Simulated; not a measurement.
## TeMoS (2H monolayer (Janus)): band edges against the vacuum level

Aim: where the band edges of TeMoS (2H monolayer (Janus)) lie below the vacuum, level by level.

Program: an electronic-structure code. Level of theory: density functionals and G0W0, plane waves, PAW, Coulomb interaction cut off across the vacuum. Results are calculated unless marked as measured.

Most raw output is cut from this account.

## Step 1: The structure

The cell holds 3 atoms: 1 Mo, 1 S and 1 Te. Cell: a = 3.367 Å, b = 3.367 Å, c = 30.000 Å, α = 90.0°, β = 90.0°, γ = 120.0°. Vacuum lies along c.

The structure was relaxed with PBE. The runs that relaxed it are not among those shown. Spin-orbit coupling is left out unless a step names it. The default PAW set here is soft_2. Its files were made with PBE. The Coulomb interaction is cut off across the vacuum.

## Step 2: PBE, 6×6×1 mesh

The cheap functional maps the bands first; the places of the edges decide which points the dearer methods must see.

This step: DFT, PBE, plane waves, PAW.

File input.yaml:

```yaml
crystal:
  lattice:
    - [3.3671754282, 0.0, 0.0]
    - [-1.6835877141, 2.9160594598, 0.0]
    - [0.0, 0.0, 30.0]
  atoms:
    - { symbol: Mo, position: [0.3333333333, 0.6666666667, 0.5072013274] }
    - { symbol: S, position: [0.6666666667, 0.3333333333, 0.5562519844] }
    - { symbol: Te, position: [0.6666666667, 0.3333333333, 0.4437480156] }
  periodic: [true, true, false]
kpoints:
  mp_grid: { grid: [6, 6, 1] }
  band_path:
    path:
      - [0, 0, 0]
      - [0.5, 0, 0]
      - [0.3333333333333, 0.3333333333333, 0]
      - [0, 0, 0]
    npoints: 10
hamiltonian:
  xc: pbe
scf:
  occupations: { method: fermi_dirac, width: 0.02 }
  n_extra_bands: 5
output:
  eigenvalues: true
  write_density: true
  write_potential: true
  elf: true
  volumetric_format: npy
```

Command:

```sh
$ dft run input.yaml --threads 3 --pin off --max-ram 92160MiB --backend cuda --events-out ev --progress --plain --runs-dir out --devices 1 --max-vram 13GiB
```

Run time: 10 s. Hardware: 1 × NVIDIA H100 80GB HBM3 (shared by 6 runs) with 3 threads of AMD EPYC 7R13 (Zen 3), shared host; peak memory 1 GiB.

This step gave:

| Property | Result |
| --- | --- |
| filled bands | 18 |
| gap | 0.9996 eV |
| valence top at | Γ |
| conduction bottom at | K |
| least direct gap | 1.401 eV |
| cell height | 30.00 Å |
| thickness between outer atoms | 3.375 Å |
| ionisation potential (top face) | 5.848 eV |
| electron affinity (top face) | 4.848 eV |

The gap is indirect, with the least direct gap 0.40 eV higher.

Planar mean of the electrostatic potential energy against height above the sheet's middle:

| height above the sheet's middle (Å) | planar mean of the electrostatic potential energy (eV) |
| --- | --- |
| -8.5 | -0.736 |
| -8.0 | -0.736 |
| -7.5 | -0.736 |
| -7.0 | -0.736 |
| -6.5 | -0.736 |
| -6.0 | -0.736 |
| -5.5 | -0.738 |
| -5.0 | -0.743 |
| -4.5 | -0.763 |
| -4.0 | -0.847 |
| -3.5 | -1.19 |
| -3.0 | -2.61 |
| -2.5 | -7.97 |
| -2.0 | -7.77 |
| -1.5 | -6.59 |
| -1.0 | -10.5 |
| -0.5 | -11.4 |
| 0.0 | -20.0 |
| 0.5 | -19.1 |
| 1.0 | -12.0 |
| 1.5 | -12.0 |
| 2.0 | -9.97 |
| 2.5 | -2.90 |
| 3.0 | -0.0197 |
| 3.5 | 0.579 |
| 4.0 | 0.702 |
| 4.5 | 0.728 |
| 5.0 | 0.734 |
| 5.5 | 0.736 |
| 6.0 | 0.736 |
| 6.5 | 0.736 |
| 7.0 | 0.736 |
| 7.5 | 0.736 |
| 8.0 | 0.736 |
| 8.5 | 0.736 |

## Step 3: HSE06, 6×6×1 mesh

The screened hybrid is the usual rung above semilocal functionals: a quarter of exact exchange, cut off beyond a few ångström.

This step: DFT, HSE06, plane waves, PAW.

File input.yaml:

```yaml
crystal:
  lattice:
    - [3.3671754282, 0.0, 0.0]
    - [-1.6835877141, 2.9160594598, 0.0]
    - [0.0, 0.0, 30.0]
  atoms:
    - { symbol: Mo, position: [0.3333333333, 0.6666666667, 0.5072013274] }
    - { symbol: S, position: [0.6666666667, 0.3333333333, 0.5562519844] }
    - { symbol: Te, position: [0.6666666667, 0.3333333333, 0.4437480156] }
  periodic: [true, true, false]
kpoints:
  mp_grid: { grid: [6, 6, 1] }
  band_path:
    path: [[0.0, 0.0, 0.0], [0.5, 0.0, 0.0], [0.3333333333, 0.3333333333, 0.0]]
    npoints: 1
hamiltonian:
  xc: hse06
scf:
  occupations: { method: fixed }
  n_extra_bands: 5
  convergence: { dr2_threshold: 1.0e-10 }
output:
  eigenvalues: true
```

Wall time 39 s (1 × NVIDIA H100 80GB HBM3 (shared by 6 runs) with 3 threads); peak memory 1.6 GiB.

This step gave:

```yaml
gap: 1.459 eV
valence_top_at: Γ
conduction_bottom_at: K
least_direct_gap: 1.837 eV
cell_height: 30.00 Å
thickness_between_outer_atoms: 3.375 Å
ionisation_potential_top_face: 6.315 eV
electron_affinity_top_face: 4.855 eV
exact_exchange_fraction: 0.25
```

The gap stands +0.46 eV against PBE.

## Step 4: PBE0, 6×6×1 mesh

PBE0 differs from HSE06 by long-range exchange, so the pair shows what that tail is worth.

This step: DFT, PBE0, plane waves, PAW.

Changes to input.yaml since step 3:

```diff
@@ -16,3 +16,3 @@
 hamiltonian:
-  xc: hse06
+  xc: pbe0
 scf:
@@ -20,3 +20,2 @@
   n_extra_bands: 5
-  convergence: { dr2_threshold: 1.0e-10 }
 output:
```

Run time: 35 s. Hardware: 1 × NVIDIA H100 80GB HBM3 (shared by 6 runs) with 3 threads; peak memory 1.6 GiB; 37 s of CPU time.

This step gave:

```
gap                             : 2.132 eV
valence top at                  : Γ
conduction bottom at            : K
least direct gap                : 2.497 eV
ionisation potential (top face) : 6.677 eV
electron affinity (top face)    : 4.544 eV
```

The gap stands +1.13 eV against PBE.

## Step 5: G0W0@PBE, 144 bands, 9×9×1 mesh

Now the one-shot GW correction: screening in the RPA, then the self-energy of the levels asked for.

This step: G0W0 on PBE, plane waves, PAW.

Changes to input.yaml since step 4:

```diff
@@ -11,12 +11,12 @@
 kpoints:
-  mp_grid: { grid: [6, 6, 1] }
-  band_path:
-    path: [[0.0, 0.0, 0.0], [0.5, 0.0, 0.0], [0.3333333333, 0.3333333333, 0.0]]
-    npoints: 1
+  mp_grid: { grid: [9, 9, 1] }
 hamiltonian:
-  xc: pbe0
+  xc: pbe
 scf:
   occupations: { method: fixed }
-  n_extra_bands: 5
-output:
-  eigenvalues: true
+gw:
+  n_empty_bands: 126
+  ecut_chi: 33.0
+  qp_bands: [v2, c2]
+  qp_kpoints: band_edges
+  screening: { model: contour_deformation }
```

It took 33 s on 1 × NVIDIA H100 80GB HBM3 (shared by 6 runs) with 3 threads; peak memory 1.3 GiB.

This step gave:

```yaml
bands_summed: 144
plane_waves_in_the_screening_matrix: 143
g0w0_gap_on_the_mesh: 1.749 eV
k_of_the_valence_top: 0, 0, 0
k_of_the_conduction_bottom: 0.3333, 0.3333, 0
starting_gap_on_the_mesh: 0.9997 eV
least_direct_g0w0_gap_on_the_computed_points: 2.011 eV
```

The gap on the mesh goes from 1.00 eV to 1.75 eV, a correction of +0.75 eV. Between the two edge states, bare exchange in place of the xc potential would open the gap by 5.10 eV, and correlation takes back 4.35 eV.

## Step 6: G0W0@PBE, 376 bands, 9×9×1 mesh

Bands and screening cutoff are moved together, since each hides the error of the other.

Changes to input.yaml since step 5:

```diff
@@ -17,4 +17,4 @@
 gw:
-  n_empty_bands: 126
-  ecut_chi: 33.0
+  n_empty_bands: 358
+  ecut_chi: 66.0
   qp_bands: [v2, c2]
```

Wall time 71 s (1 × NVIDIA H100 80GB HBM3 (shared by 6 runs) with 3 threads); peak memory 1.9 GiB; 1.9 min of CPU time.

This step gave:

| Quantity | Value |
| --- | --- |
| bands summed | 376 |
| plane waves in the screening matrix | 351 |
| G0W0 gap on the mesh | 1.712 eV |
| k of the valence top | 0, 0, 0 |
| k of the conduction bottom | 0.3333, 0.3333, 0 |
| starting gap on the mesh | 0.9997 eV |
| least direct G0W0 gap on the computed points | 2.005 eV |

Against the run with 9×9×1 mesh, 126 empty bands, screening to 33 eV, the gap moves by −0.04 eV.

## Step 7: G0W0@PBE, 789 bands, 9×9×1 mesh

Changes to input.yaml since step 6:

```diff
@@ -16,5 +16,6 @@
   occupations: { method: fixed }
+  convergence: { dr2_threshold: 1.0e-10 }
 gw:
-  n_empty_bands: 358
-  ecut_chi: 66.0
+  n_empty_bands: 771
+  ecut_chi: 110.0
   qp_bands: [v2, c2]
```

It took 5.1 min on 1 × NVIDIA H100 80GB HBM3 (shared by 6 runs) with 3 threads; peak memory 3.4 GiB; 8.6 min of CPU time.

This step gave:

```yaml
bands_summed: 789
plane_waves_in_the_screening_matrix: 741
g0w0_gap_on_the_mesh: 1.718 eV
k_of_the_valence_top: 0, 0, 0
k_of_the_conduction_bottom: 0.3333, 0.3333, 0
starting_gap_on_the_mesh: 0.9997 eV
least_direct_g0w0_gap_on_the_computed_points: 2.007 eV
```

Against the run with 9×9×1 mesh, 358 empty bands, screening to 66 eV, the gap moves by +0.006 eV.

## Step 8: Edges on one scale

Energies in eV below the vacuum level of the top face. Times are wall times on 1 × NVIDIA H100 80GB HBM3 (shared by 6 runs) with 3 threads of AMD EPYC 7R13 (Zen 3), shared host, good to a factor of about two.

| level | mesh | ionisation potential | electron affinity | difference | time |
| --- | --- | --- | --- | --- | --- |
| PBE | 6×6×1 | 5.85 | 4.85 | 1.00 | 10 s |
| HSE06 | 6×6×1 | 6.31 | 4.86 | 1.46 | 39 s |
| PBE0 | 6×6×1 | 6.68 | 4.54 | 2.13 | 35 s |
| G0W0@PBE, 144 bands | 9×9×1 | 5.50 | 3.75 | 1.75 | 33 s |
| G0W0@PBE, 376 bands | 9×9×1 | 5.85 | 4.13 | 1.71 | 71 s |
| G0W0@PBE, 789 bands | 9×9×1 | 6.05 | 4.33 | 1.72 | 5.1 min |

## Step 9: What came out

| Item | Value |
| --- | --- |
| PBE | IP 5.85 eV, EA 4.85 eV |
| HSE06 | IP 6.31 eV, EA 4.86 eV |
| PBE0 | IP 6.68 eV, EA 4.54 eV |
| G0W0@PBE, 789 bands (short of the band limit) | IP 6.05 eV, EA 4.33 eV |
| estimated G0W0 limit | IP 6.23 eV, EA 4.51 eV |
| known limits | not at the basis limit; coarse mesh for a sheet; no spin-orbit coupling |

**Reading.** From 144 to 789 bands the ionisation potential grows by +0.55 eV while the gap changes by −0.03 eV. A line in one over the bands estimates limits of 6.23 eV and 4.51 eV; the pair below gives 6.07 eV for the first, so the estimate is still climbing and is likely low. Against PBE, G0W0 at that limit moves the valence edge by −0.39 eV and the conduction edge by +0.34 eV. The sheet has a dipole: the vacuum levels of its two faces differ (by 1.47 eV in one of the runs), so the bottom face's values shift. Absolute G0W0 levels, the valence edge above all, usually converge more slowly with bands than the gap, and all values hold for this one mesh. The mesh in the plane is coarse for a sheet; gap and any exciton binding can still move on denser ones. The many-body steps are scalar-relativistic: spin-orbit coupling is not in them.

[Paths, hosts, dates, memory and timing lines, banners, echoed tables and standing remarks are left out of the program output.]

[Logs are printed without paths, hosts, clocks, repeated set-up lines and the standing remarks that a program may print on its own settings, such as how far it seeks lower states.]

[Runs of the session that timed out or met a known fault of the program may be left out.]

[Cells called generated may have been cut or substituted from an entry of the Crystallography Open Database or the Materials Project.]

[Hosts, paths, dates, database ids (printed as entryN), source tags and the programs' standing remarks are cut or masked in the printed files.]
